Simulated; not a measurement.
# puckered GeS 3 layers, AB: dipole of the cell against applied field, fitted and tested on a withheld row

System: puckered GeS 3 layers, AB, 6 Ge and 6 S in the cell. Cell as run: a = 3.982, b = 3.701, c = 30.817 Å, angles 90.0, 90.0, 90.0°, 12 atoms. From the study “3-layer puckered GeS (AB) in a perpendicular field”.

Method: plane-wave DFT, LDA, built-in PAW; response to a field along the normal, atoms held. The program's warnings: xc potential rough in thin density. Semilocal functionals give gaps that are too small, and excitons are not included. The field series itself is without spin-orbit coupling.

The table, with one value held back:

| applied field (V/Å) | dipole of the cell (e·Å) |
| --- | --- |
| -0.3 | -0.3550 |
| -0.1 | -0.1183 |
| 0 | 0.0000 |
| 0.1 | ? |
| 0.5 | 0.5920 |

Q: What dipole of the cell should the row at applied field = 0.1 V/Å hold? Fit a suitable law to the other rows.

**Law.** In a weak field the induced dipole is proportional to the field, so the points should lie on a straight line whose intercept is the permanent dipole. In symbols, p = c0 + c1 F, with dipole of the cell in e·Å.

**Fit.** Least squares on 4 rows: the means are 0.025 for F and 0.029675 for the value; the sums about the means are Sxx = 0.3475 and Sxy = 0.411362. So c1 = Sxy/Sxx = 1.18378 and c0 = 0.029675 − c1 × 0.025 = 8.0576e-5.

| applied field (V/Å) | computed | fit | computed − fit |
| --- | --- | --- | --- |
| -0.3 | -0.3550 | -0.35505 | 0.00005 |
| -0.1 | -0.1183 | -0.11830 | 0.00000 |
| 0 | 0.0000 | 0.00008 | -0.00008 |
| 0.5 | 0.5920 | 0.59197 | 0.00003 |

The slope, 1.18 e Å²/V, is the response of the cell; times 14.40 eV Å it is a polarisability volume α of 17 Å³. Over the cell's area of 14.74 Å², 4πα/A = 14.5 Å, which in a slab model is d (1 − 1/ε).

**Prediction.** At applied field = 0.1 V/Å the law predicts 0.11846 e·Å. The computed value is 0.1183 e·Å, 0.00016 below the prediction. The row lies between fitted rows, so this is an interpolation. The miss is 3.1 times the rms residual of the fit, 0.00005.

Measured cost of this study's runs, whether or not they are used above (LDA, GeS, 12 atoms, k-mesh 10×12×1, cutoff 420 eV), all on 4 threads of Intel Xeon Platinum 8559C (Emerald Rapids), shared host:

| run | runs | wall time |
| --- | --- | --- |
| SCF, bands and DOS | 2 | 65 to 70 s each |
| SCF and bands | 3 | 44 to 48 s each |

[Hosts, paths, dates, database ids (printed as entryN), source tags and the programs' standing remarks are cut or masked in the printed files.]

[Maps of the electrostatic potential energy from the program leave out the sawtooth potential of an applied field or a dipole correction, so their vacuum need not be flat; planar profiles and work functions include it.]
